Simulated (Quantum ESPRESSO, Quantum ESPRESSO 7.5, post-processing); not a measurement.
# stanene, 1 layer, stepped through the field along the normal

Wanted: a table for stanene, 1 layer against the field along the normal, and what can be fitted to it.

Program: Quantum ESPRESSO 7.5. Level of theory: plane-wave DFT, PBE, PseudoDojo fully relativistic norm-conserving pseudopotentials (geometry by pw.x at PBE-D3(BJ), GBRV ultrasoft). Results are calculated unless marked as measured.

Report form: the programs' logs are mostly left out.

**1. Starting point**

The cell holds 2 atoms: 2 Sn. Its edges and angles: a = 4.670 Å, b = 4.670 Å, c = 17.850 Å, α = 90.0°, β = 90.0°, γ = 120.0°. It derives from Sn. Vacuum lies along c.

Set-up: Cell and atoms are relaxed without a field with a D3(BJ) correction and then held. Sawtooth field with dipole correction, 17 Å of vacuum in the starting cell, Fermi-Dirac smearing of 0.002 Ry; bands along a path at each field. Spin-orbit coupling with fully relativistic files.

Members -0.1, 0.2 and -0.2 took the same steps and show in the table alone.

**2. Relaxing cell and ions of the reference**

What the set-up leaves free in this member is relaxed.

Input file ref.relax.in:

```
&control
  prefix = 'ref.relax'
  outdir = './out'
  pseudo_dir = './pseudo'
  nstep = 80
  forc_conv_thr = 0.0004
  calculation = 'vc-relax'
  etot_conv_thr = 1e-06
/
&system
  ibrav = 0
  nat = 2
  ntyp = 1
  ecutwfc = 50
  ecutrho = 250
  vdw_corr = 'grimme-d3'
  dftd3_version = 4
  occupations = 'smearing'
  smearing = 'fd'
  degauss = 0.004
/
&electrons
  conv_thr = 1e-09
  mixing_beta = 0.4
  electron_maxstep = 120
  mixing_mode = 'plain'
/
&ions
/
&cell
  cell_dofree = '2Dxy'
  press_conv_thr = 0.3
/
ATOMIC_SPECIES
  Sn  118.7100  sn_pbe_v1.4.uspp.F.UPF
CELL_PARAMETERS angstrom
  4.67000000000000 0.00000000000000 0.00000000000000
  -2.33500000000000 4.04433863567333 0.00000000000000
  0.00000000000000 0.00000000000000 17.85000000000000
ATOMIC_POSITIONS crystal
  Sn  0.666666666700 0.333333333300 0.476190476190
  Sn  0.333333333300 0.666666666700 0.523809523810
K_POINTS automatic
  6 6 1 0 0 0
```

Command:

```sh
> OMP_NUM_THREADS=1 mpirun -n 4 pw.x -nk 2 -in ref.relax.in > ref.relax.out
```

It took 3.4 min on 4 MPI ranks of Arm Neoverse V1, shared host; peak memory 0.83 GiB; 14 min of CPU time.

Step by step:

| step | energy less that of the first step (eV) | largest force (eV/Å) | volume (Å³) |
| --- | --- | --- | --- |
| 1 | 0.0000 | 0.0133 | 337.13 |
| 2 | -0.0019 | 0.0206 | 336.54 |
| 3 | -0.0038 | 0.0216 | 335.89 |
| 4 | -0.0066 | 0.0270 | 334.91 |
| 5 | -0.0104 | 0.0348 | 333.45 |
| 6 | -0.0151 | 0.0452 | 331.27 |
| 7 | -0.0203 | 0.0602 | 328.00 |
| 8 | -0.0235 | 0.0888 | 323.13 |
| 9 | -0.0238 | 0.0853 | 322.64 |
| 10 | -0.0244 | 0.0769 | 322.15 |
| 11 | -0.0251 | 0.0630 | 321.61 |
| 12 | -0.0259 | 0.0423 | 320.88 |
| 13 | -0.0266 | 0.0137 | 319.65 |
| 14 | -0.0266 | 0.0046 | 318.81 |
| 15 | -0.0267 | 0.0002 | 318.98 |
| 16 | 0.0135 | 0.0003 | 318.98 |

| cell as run | before | after | change |
| --- | --- | --- | --- |
| a (Å) | 4.670 | 4.543 | -2.7 % |
| b (Å) | 4.670 | 4.543 | -2.7 % |

The atoms that moved most (Å, along periodic axes as changes of fractional coordinates times the final cell, across vacuum about the mean position):

| atom | dx | dy | dz | length |
| --- | --- | --- | --- | --- |
| Sn1 | 0.000 | 0.000 | -0.059 | 0.059 |
| Sn2 | 0.000 | 0.000 | 0.059 | 0.059 |

Final coordinates:

```xyz
2
Lattice="4.5426 0.0000 0.0000 -2.2713 3.9340 0.0000 0.0000 0.0000 17.8500" Properties=species:S:1:pos:R:3
Sn    2.2713    1.3113    8.4411
Sn    0.0000    2.6226    9.4089
```

 The last row is no step: it is a fresh SCF in the final cell with a new plane-wave basis, +40 meV from the row before, a sign that the cell is biased by the basis (Pulay stress).

Read from the output:

```
free energy             : -4332.6721 eV
energy at zero smearing : -4332.6673 eV
Fermi energy            : -1.726 eV
```

**3. Ground state, 0 V/Å**

The self-consistent run of this member.

Level of this step: plane-wave DFT, PBE, PseudoDojo fully relativistic norm-conserving pseudopotentials (Quantum ESPRESSO 7.5).

Input file m0.scf.in:

```
&control
  prefix = 'm0.scf'
  outdir = './out'
  pseudo_dir = './pseudo'
  calculation = 'scf'
  tprnfor = .true.
  tefield = .true.
  dipfield = .true.
/
&system
  ibrav = 0
  nat = 2
  ntyp = 1
  ecutwfc = 64
  ecutrho = 256
  occupations = 'smearing'
  smearing = 'fd'
  degauss = 0.002
  edir = 3
  emaxpos = 0.97
  eopreg = 0.04
  eamp = 0.0
  noncolin = .true.
  lspinorb = .true.
  nbnd = 34
/
&electrons
  conv_thr = 1e-09
  mixing_beta = 0.4
  electron_maxstep = 120
  mixing_mode = 'plain'
/
ATOMIC_SPECIES
  Sn  118.7100  Sn.dojo-fr-pbe-0.4-standard.upf
CELL_PARAMETERS angstrom
  4.54255057600000 0.00000000000000 0.00000000000000
  -2.27127528800000 3.93396419600000 0.00000000000000
  0.00000000000000 0.00000000000000 17.85000000000000
ATOMIC_POSITIONS crystal
  Sn  0.666666666700 0.333333333300 0.472888640100
  Sn  0.333333333300 0.666666666700 0.527111359900
K_POINTS automatic
  6 6 1 0 0 0
```

Command:

```sh
> OMP_NUM_THREADS=1 mpirun -n 4 pw.x -nk 2 -in m0.scf.in > m0.scf.out
```

It took 2.2 min on 4 MPI ranks; peak memory 1.2 GiB; 8.8 min of CPU time.

Read from the output:

```
free energy                          : -4285.9373 eV
energy at zero smearing              : -4285.9360 eV
Fermi energy                         : -1.708 eV
dipole along the normal              : 0 e·Å
valence top, on the run's zero       : -1.407 eV
conduction bottom, on the run's zero : -1.712 eV
```

By band count these two levels touch or overlap: there is no gap, and they are no band edges.

**4. Potential by pp.x, 0 V/Å**

plot_num = 11 writes the bare and Hartree potential, from which vacuum levels or, in a crystal, the mean potential are read.

Input file m0.pot.in:

```
&inputpp
  prefix = 'm0.scf'
  outdir = './out'
  filplot = 'm0.pot.dat'
  plot_num = 11
/
```

Command:

```sh
> OMP_NUM_THREADS=1 mpirun -n 4 pp.x -in m0.pot.in > m0.pot.out
```

Run time: 0.89 s. Hardware: 4 MPI ranks; peak memory 0.09 GiB.

Numbers from this step:

| Item | Value |
| --- | --- |
| work function of the upper face | 4.274 eV |
| slope of the potential above | 8.44e-5 eV/Å |
| upper vacuum line continued to the top atoms, over the Fermi level | 4.274 eV |
| work function of the lower face | 4.275 eV |
| slope of the potential below | -6.77e-5 eV/Å |
| lower vacuum line continued to the bottom atoms, over the Fermi level | 4.274 eV |

Electrostatic potential energy of an electron, with the sawtooth; zero at the Fermi level. Table of potential energy, planar mean by z:

| z (Å) | potential energy, planar mean (eV) |
| --- | --- |
| 0.0 | 4.27 |
| 0.5 | 4.27 |
| 1.0 | 4.27 |
| 1.5 | 4.27 |
| 2.0 | 4.27 |
| 2.5 | 4.27 |
| 3.0 | 4.27 |
| 3.5 | 4.27 |
| 4.0 | 4.27 |
| 4.5 | 4.27 |
| 5.0 | 4.27 |
| 5.5 | 4.26 |
| 6.0 | 4.21 |
| 6.5 | 4.04 |
| 7.0 | 3.44 |
| 7.5 | 1.40 |
| 8.0 | -4.21 |
| 8.5 | -9.20 |
| 9.0 | -10.1 |
| 9.5 | -8.23 |
| 10.0 | -2.24 |
| 10.5 | 2.30 |
| 11.0 | 3.71 |
| 11.5 | 4.11 |
| 12.0 | 4.23 |
| 12.5 | 4.26 |
| 13.0 | 4.27 |
| 13.5 | 4.27 |
| 14.0 | 4.27 |
| 14.5 | 4.27 |
| 15.0 | 4.27 |
| 15.5 | 4.27 |
| 16.0 | 4.27 |
| 16.5 | 4.27 |
| 17.0 | 4.27 |
| 17.5 | 4.27 |

**5. Band structure, 0 V/Å**

Bands along a path place the edges.

m0.bands.in is the input of step 3 with these lines changed:

```diff
@@ -1,7 +1,6 @@
 &control
-  prefix = 'm0.scf'
+  prefix = 'm0.bands'
   outdir = './out'
   pseudo_dir = './pseudo'
-  calculation = 'scf'
-  tprnfor = .true.
+  calculation = 'bands'
   tefield = .true.
@@ -27,6 +26,6 @@
 &electrons
-  conv_thr = 1e-09
+  conv_thr = 1e-07
   mixing_beta = 0.4
   electron_maxstep = 120
-  mixing_mode = 'plain'
+  mixing_mode = 'local-TF'
 /
@@ -41,3 +40,7 @@
   Sn  0.333333333300 0.666666666700 0.527111359900
-K_POINTS automatic
-  6 6 1 0 0 0
+K_POINTS crystal_b
+4
+  0.0000000000 0.0000000000 0.0000000000 10
+  0.5000000000 0.0000000000 0.0000000000 10
+  0.3333333333 0.3333333333 0.0000000000 10
+  0.0000000000 0.0000000000 0.0000000000 1
```

Command:

```sh
> cp -r out/m0.scf.save out/m0.bands.save
> cp out/m0.scf.xml out/m0.bands.xml
> OMP_NUM_THREADS=1 mpirun -n 4 pw.x -nk 4 -in m0.bands.in > m0.bands.out
```

It took 1.8 min on 4 MPI ranks; peak memory 0.91 GiB; 7.3 min of CPU time.

Band numbers count within the set of bands kept for display. The electronic bands at the labelled points (eV, zero at the Fermi level; # counts the bands kept):

| point | #5 | #6 | #7 | #8 | #9 | #10 | #11 | #12 |
| --- | --- | --- | --- | --- | --- | --- | --- | --- |
| Γ | -0.18 | -0.18 | 0.30 | 0.30 | 0.89 | 0.89 | 1.86 | 1.86 |
| halfway | -1.61 | -1.61 | -0.74 | -0.74 | 1.54 | 1.54 | 2.11 | 2.11 |
| M | -1.29 | -1.29 | -1.05 | -1.05 | 0.53 | 0.53 | 1.85 | 1.85 |
| halfway | -2.21 | -2.21 | -0.63 | -0.63 | 0.43 | 0.43 | 3.22 | 3.22 |
| K | -2.72 | -2.72 | -0.09 | -0.09 | 0.00 | 0.00 | 3.65 | 3.65 |
| halfway | -1.52 | -1.52 | -1.31 | -1.31 | 1.54 | 1.54 | 3.16 | 3.16 |
| Γ | -0.18 | -0.18 | 0.30 | 0.30 | 0.89 | 0.89 | 1.86 | 1.86 |

By band count these two levels touch or overlap: there is no gap, and they are no band edges.

**6. SCF with pw.x, 0.1 V/Å**

m1.scf.in is the input of step 3 with these lines changed:

```diff
@@ -1,3 +1,3 @@
 &control
-  prefix = 'm0.scf'
+  prefix = 'm1.scf'
   outdir = './out'
@@ -21,3 +21,3 @@
   eopreg = 0.04
-  eamp = 0.0
+  eamp = 0.00194469
   noncolin = .true.
@@ -31,2 +31,3 @@
   mixing_mode = 'plain'
+  startingpot = 'file'
 /
```

Command:

```sh
> cp -r out/m0.scf.save out/m1.scf.save
> OMP_NUM_THREADS=1 mpirun -n 4 pw.x -nk 2 -in m1.scf.in > m1.scf.out
```

Run time: 2.1 min. Hardware: 4 MPI ranks; peak memory 1.2 GiB.

Numbers from this step:

- free energy: -4285.9393 eV
- energy at zero smearing: -4285.9380 eV
- Fermi energy: -1.695 eV
- dipole along the normal: 0.03904 e·Å
- valence top, on the run's zero: -1.394 eV
- conduction bottom, on the run's zero: -1.705 eV

By band count these two levels touch or overlap: there is no gap, and they are no band edges.

**7. Ground state, 0.3 V/Å**

m5.scf.in is the input of step 6 with these lines changed:

```diff
@@ -1,3 +1,3 @@
 &control
-  prefix = 'm1.scf'
+  prefix = 'm5.scf'
   outdir = './out'
@@ -21,3 +21,3 @@
   eopreg = 0.04
-  eamp = 0.00194469
+  eamp = 0.00583407
   noncolin = .true.
```

Command:

```sh
> cp -r out/m0.scf.save out/m5.scf.save
> OMP_NUM_THREADS=1 mpirun -n 4 pw.x -nk 2 -in m5.scf.in > m5.scf.out
```

Elapsed: 2.2 min, on 4 MPI ranks; peak memory 1.2 GiB; 8.8 min of CPU time.

This step gave:

* free energy: -4285.9549 eV
* energy at zero smearing: -4285.9536 eV
* Fermi energy: -1.673 eV
* dipole along the normal: 0.1170 e·Å
* valence top, on the run's zero: -1.373 eV
* conduction bottom, on the run's zero: -1.694 eV

By band count these two levels touch or overlap: there is no gap, and they are no band edges.

**8. SCF with pw.x, 0.4 V/Å**

m6.scf.in is the input of step 7 with these lines changed:

```diff
@@ -1,3 +1,3 @@
 &control
-  prefix = 'm5.scf'
+  prefix = 'm6.scf'
   outdir = './out'
@@ -21,3 +21,3 @@
   eopreg = 0.04
-  eamp = 0.00583407
+  eamp = 0.00777876
   noncolin = .true.
```

Command:

```sh
> cp -r out/m0.scf.save out/m6.scf.save
> OMP_NUM_THREADS=1 mpirun -n 4 pw.x -nk 2 -in m6.scf.in > m6.scf.out
```

Run time: 2.3 min. Hardware: 4 MPI ranks; peak memory 1.2 GiB; 9.4 min of CPU time.

Read from the output:

```
free energy                          : -4285.9685 eV
energy at zero smearing              : -4285.9673 eV
Fermi energy                         : -1.665 eV
dipole along the normal              : 0.1563 e·Å
valence top, on the run's zero       : -1.365 eV
conduction bottom, on the run's zero : -1.692 eV
```

By band count these two levels touch or overlap: there is no gap, and they are no band edges.

**9. The series side by side**

The series in one table, energies over the lowest:

| the field along the normal | dipole (e Å) | gap along the path (eV) | upper vacuum line at the top atoms, over the zero (eV) | lower vacuum line at the bottom atoms, over the zero (eV) | energy (eV) |
| --- | --- | --- | --- | --- | --- |
| -0.2 V/Å | -0.07799 | -0.316 | 4.576 | 3.98 | 0.0234 |
| -0.1 V/Å | -0.03904 | -0.3107 | 4.424 | 4.126 | 0.0293 |
| 0 V/Å | 0 | -0.3055 | 4.274 | 4.274 | 0.0312 |
| 0.1 V/Å | 0.03904 | -0.3107 | 4.126 | 4.424 | 0.0293 |
| 0.2 V/Å | 0.07799 | -0.316 | 3.98 | 4.576 | 0.0234 |
| 0.3 V/Å | 0.117 | -0.3214 | 3.837 | 4.731 | 0.0137 |
| 0.4 V/Å | 0.1563 | -0.3265 | 3.694 | 4.888 | 0.0000 |

**10. The arithmetic**

4πα/A = 180.95 × 0.3904 e Å²/V / 17.870 Å² = 3.95 Å.

In linear response the energy changes by −(p₀ + p)E/2: at 0.2 V/Å, −(0.0000 + 0.0780) × 0.2/2 = -0.0078 eV; the runs give -0.0078 eV.

**11. What came out**

```json
{
 "4πα/A from the weak fields": "3.95 Å",
 "gap along the path, at -0.2 V/Å and at 0.4 V/Å": "-0.32, -0.33 eV",
 "upper vacuum line at the top atoms, over the zero, at -0.2 V/Å and at 0.4 V/Å": "4.58, 3.69 eV",
 "lower vacuum line at the bottom atoms, over the zero, at -0.2 V/Å and at 0.4 V/Å": "3.98, 4.89 eV"
}
```

What this shows: The series holds 7 members; 4πα/A from the weak fields: 3.95 Å (PBE, PseudoDojo fully relativistic norm-conserving). The strongest fields leave the weak-field line by 0.1 % of the induced dipole. From -0.2 V/Å to 0.4 V/Å the gap along the path goes from -0.32 to -0.33 eV by way of -0.31 at 0 V/Å. From -0.2 V/Å to 0.4 V/Å the upper vacuum line at the top atoms, over the zero falls from 4.58 to 3.69 eV. From -0.2 V/Å to 0.4 V/Å the lower vacuum line at the bottom atoms, over the zero rises from 3.98 to 4.89 eV. At every member the bands touch or overlap (a gap of zero or below by band count): the sheet is a semimetal or metal there, levels over a valence top are left blank, and fits across such a change are rough. Ions are held; semilocal gaps are too small; in strong fields empty levels can belong to the vacuum.

[Logs are printed without paths, hosts, clocks, repeated set-up lines and the standing remarks that a program may print on its own settings, such as how far it seeks lower states.]

[Hosts, paths, dates, database ids (printed as entryN), source tags and the programs' standing remarks are cut or masked in the printed files.]

[Maps of the electrostatic potential energy from the unnamed code leave out the sawtooth potential of an applied field or a dipole correction, so their vacuum need not be flat; planar profiles and work functions include it.]
